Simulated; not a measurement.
# TePtS monolayer, Janus: the cell at rest

Wanted: the relaxed cell of TePtS monolayer, Janus.

Program: an electronic-structure code. Level of theory: DFT LDA, scalar-relativistic, plane waves, PAW; PAW set soft_1. Results are calculated unless marked as measured.

### 1. The starting structure

The cell holds 3 atoms: 1 Pt, 1 S and 1 Te. Its edges and angles: a = 3.650 Å, b = 3.650 Å, c = 20.000 Å, α = 90.0°, β = 90.0°, γ = 120.0°. Vacuum lies along c.

### 2. A coarse first look

A quick single point on a coarse mesh tells whether the cell has a gap and how far it is from rest, which sets the k mesh and smearing that follow.

The program solves this slab on a cell height of its own, 30.0 Å, in place of the one typed.

Input file input.yaml:

```yaml
crystal:
  lattice:
    - [3.65, 0.0, 0.0]
    - [-1.825, 3.16099, 0.0]
    - [0.0, 0.0, 20.0]
  atoms:
    - { symbol: Pt, position: [0.0, 0.0, 0.5] }
    - { symbol: S, position: [0.333333, 0.666667, 0.575] }
    - { symbol: Te, position: [0.666667, 0.333333, 0.42] }
  periodic: [true, true, false]
kpoints:
  mp_grid: { grid: [6, 6, 1] }
hamiltonian:
  xc: lda
  pseudopotentials: { kind: paw, paw: { folder: soft_1 }, xc_functional: pbe }
scf:
  occupations: { method: gaussian, width: 0.1 }
output:
  forces: true
  stress: true
  eigenvalues: true
```

Launch:

```sh
$ dft run input.yaml --threads 4 --pin off --max-ram 16384MiB --backend cpu --events-out ev --progress --plain --runs-dir out
```

Numbers of over 12 decimals in the logs are rounded to 6 here.

The program printed:

```text
[...]
--- Band table (eV; the first three rows and the last of 7) ---
  k-point 0: bands = [... 16 lower, -7.7749, -6.7356, -5.3172, -5.3172, -2.8908, -2.8908, -1.8192, -0.6287]
  k-point 1: bands = [... 16 lower, -7.9866, -6.5439, -5.8673, -5.4185, -4.3545, -3.2718, -1.2136, -0.0723]
  k-point 2: bands = [... 16 lower, -8.2107, -7.3565, -6.4920, -6.0932, -4.3259, -3.5142, -1.4019, -0.0892]
  k-point 6: bands = [... 16 lower, -8.2615, -7.8037, -6.7026, -6.6329, -4.8664, -3.9655, -1.3731, 0.6680]
[key lines of the parts left out:]
SCF converged after 12 iterations
Free energy (F): -19943.241985 eV
Fermi energy:    -5.091760 eV
P = ½ c Tr σ = -3.5270 N/m
```

Elapsed: 3.6 s, on 4 threads of Arm Neoverse N1, shared host; peak memory 0.52 GiB; 13 s of CPU time.

A gap read on the k-mesh alone can miss the band edges.

Numbers from this step:

```
gap on the k-mesh  : 0.4508 eV
direct gap on mesh : 1.064 eV
area per atom      : 3.846 Å²
```

The coarse mesh shows a gap of 0.45 eV.

### 3. Rough relaxation

The start is far from rest, so a relaxation with loose tolerances brings it close first.

The program solves this slab on a cell height of its own, 30.0 Å, in place of the one typed.

Edit input.yaml of step 2 so:

```diff
@@ -21 +21,6 @@
   eigenvalues: true
+relax:
+  adjacent_minimum: "off"
+  f_tol: 0.05
+  max_steps: 80
+  cell: { stress_2d_tol: 0.02 }
```

The program printed:

```text
[...]
Crystal: 3 atoms, lattice volume = 346.128 Å³
Basis set: ecut = 420 eV, 6665 PW (Γ)
Bands: 24, of which v1, the nominal top of the filled ones, is band 20 counted from 1 (19 counted from 0)
Symmetry: 6 space group operations
[...]
k-points: 7 of 36 (time reversal used)
[...]
F+E_penalty+E_count = -19943.77624059 eV   max|allowed force component| = 1.864e-3 eV/Å   (the final SCF, on the basis selected at the relaxed cell)
  cell:  # Å, volume = 362.5609 Å³
    - [3.735636, 0.0, 0]
    - [-1.867818, 3.235156, 0]
    - [0, 0, 30.0]
  atoms:
    - { symbol: Pt, position: [5.377250230218198e-19, 0, 0.335101] }
    - { symbol: S, position: [0.333333, 0.666667, 0.373895] }
    - { symbol: Te, position: [0.666667, 0.333333, 0.287670] }
[key lines of the parts left out:]
SCF converged after 10 iterations
Free energy (F): -19943.776241 eV
Fermi energy:    -5.289401 eV
P = ½ c Tr σ = 0.0029 N/m
```

It took 22 s on 4 threads; peak memory 0.58 GiB; 81 s of CPU time.

Step by step:

```tsv
step	energy less that of the first step (eV)	largest force component (eV/Å)	volume (Å³)
1	0.0000	2.5455	346.13
2	-0.4793	0.5151	344.76
3	-0.5305	0.0931	358.07
4	-0.5331	0.0266	362.48
5	-0.5332	0.0019	362.56
6*	-0.5343	0.0019	362.56
```

Relaxation steps marked * repeat the geometry before them on a plane-wave basis chosen anew for their cell, so energy and pressure can jump there.

The run keeps the 6 symmetry operations that it works with, so distortions that break them were not tested.

```tsv
cell as run	before	after	change
a (Å)	3.650	3.736	+2.3 %
b (Å)	3.650	3.736	+2.3 %
```

The atoms that moved most (Å, along periodic axes as changes of fractional coordinates times the final cell, across vacuum about the mean position):

```tsv
atom	dx	dy	dz	length
S2	0.000	0.000	-0.283	0.283
Te3	0.000	0.000	0.230	0.230
Pt1	0.000	0.000	0.053	0.053
```

The relaxed structure:

```xyz
3
Lattice="3.7356 0.0000 0.0000 -1.8678 3.2352 0.0000 0.0000 0.0000 30.0000" Properties=species:S:1:pos:R:3
Pt    0.0000    0.0000   10.0530
S     0.0000    2.1568   11.2169
Te    1.8678    1.0784    8.6301
```

This step gave:

```
gap on the k-mesh  : 0.8747 eV
direct gap on mesh : 1.461 eV
area per atom      : 4.028 Å²
```

The relaxation ends with a largest force component of 0.0019 eV/Å.

### 4. Bringing the structure to rest

Harmonic phonons are second derivatives at a point where the forces vanish, and they are wanted at zero stress, so atoms and cell are relaxed first.

Input file input.yaml:

```yaml
crystal:
  lattice:
    - [3.7356361442, 0.0, 0.0]
    - [-1.8678180721, 3.2351558002, 0.0]
    - [0.0, 0.0, 30.0]
  atoms:
    - { symbol: Pt, position: [0.0, 0.0, 0.3351011723] }
    - { symbol: S, position: [0.3333333333, 0.6666666667, 0.3738953793] }
    - { symbol: Te, position: [0.6666666667, 0.3333333333, 0.2876701151] }
  periodic: [true, true, false]
kpoints:
  mp_grid: { grid: [9, 9, 1] }
hamiltonian:
  xc: lda
  pseudopotentials: { kind: paw, paw: { folder: soft_1 }, xc_functional: pbe }
scf:
  occupations: { method: gaussian, width: 0.02 }
output:
  forces: true
  stress: true
  eigenvalues: true
  write_density: true
  write_potential: true
  elf: true
  volumetric_format: npy
relax:
  adjacent_minimum: "off"
  f_tol: 0.005
  max_steps: 80
  cell: { stress_2d_tol: 0.02 }
```

The program printed:

```text
[...]
Crystal: 3 atoms, lattice volume = 362.561 Å³
Basis set: ecut = 420 eV, 7121 PW (Γ)
Bands: 24, of which v1, the nominal top of the filled ones, is band 20 counted from 1 (19 counted from 0)
Symmetry: 6 space group operations
[...]
k-points: 12 of 81 (time reversal used)
[...]
SCF iter   1: F=—  HF=-19944.823903 eV  |F-HF|=—  |Δ(HF+E_count)|=         —  Δρ=3.26e-2  dr2=5.34e0  ethr=3.10e-3  ⟨swp⟩=17.6  Hψ=2584  notcnv=0
[...]
SCF iter  13: F=-19943.777015 eV  HF=-19943.777015 eV  |F-HF|=5.36e-9  |Δ(HF+E_count)|=   4.60e-8  Δρ=8.51e-7  dr2=6.10e-9  ethr=2.50e-10  ⟨swp⟩=16.2  Hψ=3238  notcnv=0
SCF 1 converged in 13 iterations: F = -19943.777015 eV  dr2 = 6.10e-9
[...]
relax step   1: F+E_penalty+E_count = -19943.77701499 eV  Δ(F+E_penalty+E_count) = +0.000e0 eV  max|allowed force component| = 2.588e-2 eV/Å  Δτ_max = 0.0000 Å  P = -0.031 N/m  Ω = 362.561 Å³  fix = [c, alpha, beta]  reactions: c -0.000 N/m  (13 SCF iters, dr2 threshold 1.00e-7 eV, accepted)
Crystal: 3 atoms, lattice volume = 361.901 Å³
Basis set: ecut = 420 eV, 7109 PW (Γ)
[...]
SCF iter   6: F=-19943.777087 eV  HF=-19943.777087 eV  |F-HF|=5.42e-10  |Δ(HF+E_count)|=   3.09e-8  Δρ=1.96e-6  dr2=1.42e-8  ethr=1.05e-10  ⟨swp⟩=15.7  Hψ=3344  notcnv=0
SCF 2 converged in 6 iterations: F = -19943.777087 eV  dr2 = 1.42e-8
relax step   2: F+E_penalty+E_count = -19943.77708666 eV  Δ(F+E_penalty+E_count) = -7.167e-5 eV  max|allowed force component| = 3.557e-2 eV/Å  Δτ_max = 0.0066 Å  P = -0.103 N/m  Ω = 361.901 Å³  energy of the carried Pulay correction = +4.137e-5 eV  fix = [c, alpha, beta]  reactions: c -0.000 N/m  (6 SCF iters, dr2 threshold 4.19e-8 eV, accepted)
Crystal: 3 atoms, lattice volume = 361.926 Å³
[...]
SCF iter   5: F=-19943.777158 eV  HF=-19943.777158 eV  |F-HF|=3.15e-8  |Δ(HF+E_count)|=   3.17e-8  Δρ=4.13e-6  dr2=5.04e-8  ethr=1.98e-10  ⟨swp⟩=16.8  Hψ=3460  notcnv=0
SCF 3 converged in 5 iterations: F = -19943.777158 eV  dr2 = 5.04e-8
relax step   3: F+E_penalty+E_count = -19943.77715755 eV  Δ(F+E_penalty+E_count) = -7.090e-5 eV  max|allowed force component| = 2.887e-3 eV/Å  Δτ_max = 0.0025 Å  P = -0.022 N/m  Ω = 361.926 Å³  energy of the carried Pulay correction = +3.975e-5 eV  fix = [c, alpha, beta]  reactions: c -0.000 N/m  (5 SCF iters, dr2 threshold 7.91e-8 eV, accepted)
[...]
relax step   4: F+E_penalty+E_count = -19943.77716521 eV  Δ(F+E_penalty+E_count) = -7.657e-6 eV  max|allowed force component| = 1.057e-3 eV/Å  Δτ_max = 0.0001 Å  P = -0.005 N/m  Ω = 361.840 Å³  energy of the carried Pulay correction = +4.515e-5 eV  fix = [c, alpha, beta]  reactions: c -0.000 N/m  (6 SCF iters, dr2 threshold 7.87e-10 eV, accepted)
[...]
SCF iter   1: F=—  HF=-19943.777006 eV  |F-HF|=—  |Δ(HF+E_count)|=         —  Δρ=3.52e-6  dr2=4.14e-8  ethr=1.10e-6  ⟨swp⟩=5.7  Hψ=3774  notcnv=0
eigensolver tolerance schedule: the retry pair's looser diagonalisation over-reported the residual by 10639.57 of it (diagonalisation noise at an unbounded share of the residual, at the tolerance the schedule requests for it); recorded, not acted on — ethr = c·dr2/N_el stays at c = 1.0e-1
[...]
SCF iter   2: F=—  HF=-19943.777118 eV  |F-HF|=—  |Δ(HF+E_count)|=   1.12e-4  Δρ=2.76e-6  dr2=2.85e-8  ethr=1.04e-10  ⟨swp⟩=6.7  Hψ=1217  notcnv=0
[...]
SCF iter   8: F=-19943.777118 eV  HF=-19943.777118 eV  |F-HF|=4.37e-11  |Δ(HF+E_count)|=  1.82e-11  Δρ=1.52e-8  dr2=1.11e-12  ethr=1.00e-12  ⟨swp⟩=10.7  Hψ=2084  notcnv=0
SCF 5 converged in 8 iterations: F = -19943.777118 eV  dr2 = 1.11e-12
relax step   5: F+E_penalty+E_count = -19943.77711788 eV  Δ(F+E_penalty+E_count) = +4.733e-5 eV  max|allowed force component| = 1.055e-3 eV/Å  Δτ_max = 0.0000 Å  P = -0.005 N/m  Ω = 361.840 Å³  fix = [c, alpha, beta]  reactions: c -0.000 N/m  stress off target by 4.52e-3 N/m on what of the cell is left free  SCF on the basis re-selected at this cell (its energy is not comparable with the rows above)  (8 SCF iters)
basis re-selected at this cell: Δ(F+E_penalty+E_count) = +4.733e-5 eV, ΔP = +0.000 N/m vs the last step (what re-selecting the basis moved, of the pressure what is left beyond the Pulay correction that the steps carried, after the strain that the cell walked since its last selection, with what the two solves' SCF thresholds leave and, on support functions, any second-order correction that the steps lacked; it is no m [...]
WARN: The output density's exchange-correlation potential varies sharply where the density is thin. Do not read a vacuum level from v_tot or v_xc, or from such a field of the output density. On a cell that repeats whose density bears no net charge and no dipole along the vacuum's axis use v_es (v_loc + v_h of the components); under efield.dipole_correction with no amplitude use v_es + v_field, which holds any externa [...]
SCF converged after 8 iterations
Free energy (F): -19943.777118 eV
[...]
Internal energy: -19943.777118 eV  (E = F + TS)
E sigma→0 (E₀):  -19943.777118 eV
Fermi energy:    -5.273125 eV
[...]
--- Forces (eV/Å), atoms counted from 1 ---
  atom   1  Pt     0.00000000    -0.00000000     0.00101932
  atom   2  S      0.00000000    -0.00000000    -0.00080685
  atom   3  Te    -0.00000000     0.00000000    -0.00031866
  max |Σ_I F_I| component: 1.06e-4 eV/Å
--- 2D stress c σ (N/m, compression-positive) ---
       -0.004515      -0.000000      -0.000000
       -0.000000      -0.004515       0.000000
       -0.000000       0.000000      -0.000000
  P = ½ c Tr σ = -0.0045 N/m
--- Band table (eV; the first three rows and the last of 12) ---
  k-point 0: bands = [... 16 lower, -7.5108, -6.2149, -5.7534, -5.7534, -2.6700 (-2.6700°), -2.6700 (-2.6700°), -1.7935, -0.6759]
  k-point 1: bands = [... 16 lower, -7.6720, -6.3696, -5.7959, -5.7579, -3.5788, -2.9110, -1.4425, -0.3374]
  k-point 2: bands = [... 16 lower, -8.1353, -6.5987, -6.1087, -5.8060, -4.5707, -3.1922, -0.7707, -0.4704]
  k-point 11: bands = [... 16 lower, -8.9700, -7.9386, -7.2143, -6.7562, -4.8553, -3.5331, -0.5329, 1.2713]
  ° read free of the cell's end (the report's vacuum.weakly_bound_levels)
--- Relaxed structure (4 steps of the walk, 4 accepted, 1 SCFs on fresh bases) ---
[...]
cell:  # Å, volume = 361.8405 Å³
    - [3.731923, -2.7486366651555457e-19, 0]
    - [-1.865961, 3.231940, 0]
    - [0, 0, 30.0]
  atoms:
    - { symbol: Pt, position: [0, 0, 0.335129] }
    - { symbol: S, position: [0.333333, 0.666667, 0.374007] }
    - { symbol: Te, position: [0.666667, 0.333333, 0.287531] }
```

Elapsed: 34 s, on 4 threads; peak memory 0.62 GiB; 2.1 min of CPU time.

Little changed from the start: no atom moved by 0.005 Å and no cell edge by 0.1 %.

Numbers from this step:

| Property | Result |
| --- | --- |
| gap on the k-mesh | 0.8361 eV |
| direct gap on mesh | 1.235 eV |
| area per atom | 4.02 Å² |

ELF in the ac plane at fractional y = 0.333, with atoms of Te within 0.2 Å of it. It is the smooth field of the valence electrons, not physical close to the nuclei.

Ten even steps from '0' (0.00) to '9' (0.73), each cell a mean:
```
00000000000000
00000000000000
00000000000000
00000000000000
00000000000000
00000000000000
00000000000000
00000000000000
00000000000000
00000000000000
00000000000000
00000000000000
00000000000000
12221100000000
68887420000013
45555422111123
54345664323456
63125886544678
20001478999985
00000001111100
00000000000000
00000000000000
00000000000000
00000000000000
```
Columns run along a (3.7 Å), rows up along c (30.0 Å). Atoms in or near the plane, at fractional coordinates: Te at (0.67, 0.29).

Valence density in the ac plane at fractional y = 0.333, with atoms of Te within 0.2 Å of it. It is the smooth field of the valence electrons, not physical close to the nuclei.

Values in units of 1e0 e/Å³, 24 rows by 14 columns, each cell a mean:
```
0.0 0.0 0.0 0.0 0.0 0.0 0.0 0.0 0.0 0.0 0.0 0.0 0.0 0.0
0.0 0.0 0.0 0.0 0.0 0.0 0.0 0.0 0.0 0.0 0.0 0.0 0.0 0.0
0.0 0.0 0.0 0.0 0.0 0.0 0.0 0.0 0.0 0.0 0.0 0.0 0.0 0.0
0.0 0.0 0.0 0.0 0.0 0.0 0.0 0.0 0.0 0.0 0.0 0.0 0.0 0.0
0.0 0.0 0.0 0.0 0.0 0.0 0.0 0.0 0.0 0.0 0.0 0.0 0.0 0.0
0.0 0.0 0.0 0.0 0.0 0.0 0.0 0.0 0.0 0.0 0.0 0.0 0.0 0.0
0.0 0.0 0.0 0.0 0.0 0.0 0.0 0.0 0.0 0.0 0.0 0.0 0.0 0.0
0.0 0.0 0.0 0.0 0.0 0.0 0.0 0.0 0.0 0.0 0.0 0.0 0.0 0.0
0.0 0.0 0.0 0.0 0.0 0.0 0.0 0.0 0.0 0.0 0.0 0.0 0.0 0.0
0.0 0.0 0.0 0.0 0.0 0.0 0.0 0.0 0.0 0.0 0.0 0.0 0.0 0.0
0.0 0.0 0.0 0.0 0.0 0.0 0.0 0.0 0.0 0.0 0.0 0.0 0.0 0.0
0.0 0.0 0.0 0.0 0.0 0.0 0.0 0.0 0.0 0.0 0.0 0.0 0.0 0.0
0.0 0.0 0.0 0.0 0.0 0.0 0.0 0.0 0.0 0.0 0.0 0.0 0.0 0.0
0.0 0.0 0.0 0.0 0.0 0.0 0.0 0.0 0.0 0.0 0.0 0.0 0.0 0.0
0.2 0.2 0.3 0.2 0.2 0.1 0.1 0.0 0.0 0.0 0.0 0.0 0.1 0.1
0.4 0.5 0.6 0.6 0.4 0.3 0.2 0.1 0.1 0.1 0.1 0.1 0.2 0.2
0.3 0.3 0.3 0.3 0.3 0.4 0.6 1.5 3.9 5.6 4.8 2.3 0.9 0.5
0.2 0.1 0.1 0.1 0.1 0.3 0.6 1.7 4.3 6.3 5.4 2.5 0.9 0.4
0.0 0.0 0.0 0.0 0.0 0.0 0.0 0.1 0.1 0.1 0.1 0.1 0.0 0.0
0.0 0.0 0.0 0.0 0.0 0.0 0.0 0.0 0.0 0.0 0.0 0.0 0.0 0.0
0.0 0.0 0.0 0.0 0.0 0.0 0.0 0.0 0.0 0.0 0.0 0.0 0.0 0.0
0.0 0.0 0.0 0.0 0.0 0.0 0.0 0.0 0.0 0.0 0.0 0.0 0.0 0.0
0.0 0.0 0.0 0.0 0.0 0.0 0.0 0.0 0.0 0.0 0.0 0.0 0.0 0.0
0.0 0.0 0.0 0.0 0.0 0.0 0.0 0.0 0.0 0.0 0.0 0.0 0.0 0.0
```
Columns run along a (3.7 Å), rows up along c (30.0 Å). Atoms in or near the plane, at fractional coordinates: Te at (0.67, 0.29).

Electrostatic potential energy in the ac plane at fractional y = 0.333, with atoms of Te within 0.2 Å of it. With pseudopotentials it is smooth inside the atoms' cores, unlike the true potential.

Ten even steps from '0' (-13 eV) to '9' (1 eV), each cell a mean:
```
88888888888888
88888888888888
88888888888888
99999999999999
99999999999999
99999999999999
99999999999999
99999999999999
99999999999999
99999999999999
99999999999999
99999999999999
99999999999999
99999999999999
76667889999988
42123577777776
34444200122001
56776300122002
88888887777788
88888888888888
88888888888888
88888888888888
88888888888888
88888888888888
```
Columns run along a (3.7 Å; values clipped at the 3rd and 97th percentile), rows up along c (30.0 Å). Atoms in or near the plane, at fractional coordinates: Te at (0.67, 0.29).

[end of part 1 of 2]

[Logs are printed without paths, hosts, clocks, repeated set-up lines and the standing remarks that a program may print on its own settings, such as how far it seeks lower states.]

[Hosts, paths, dates, database ids (printed as entryN), source tags and the programs' standing remarks are cut or masked in the printed files.]
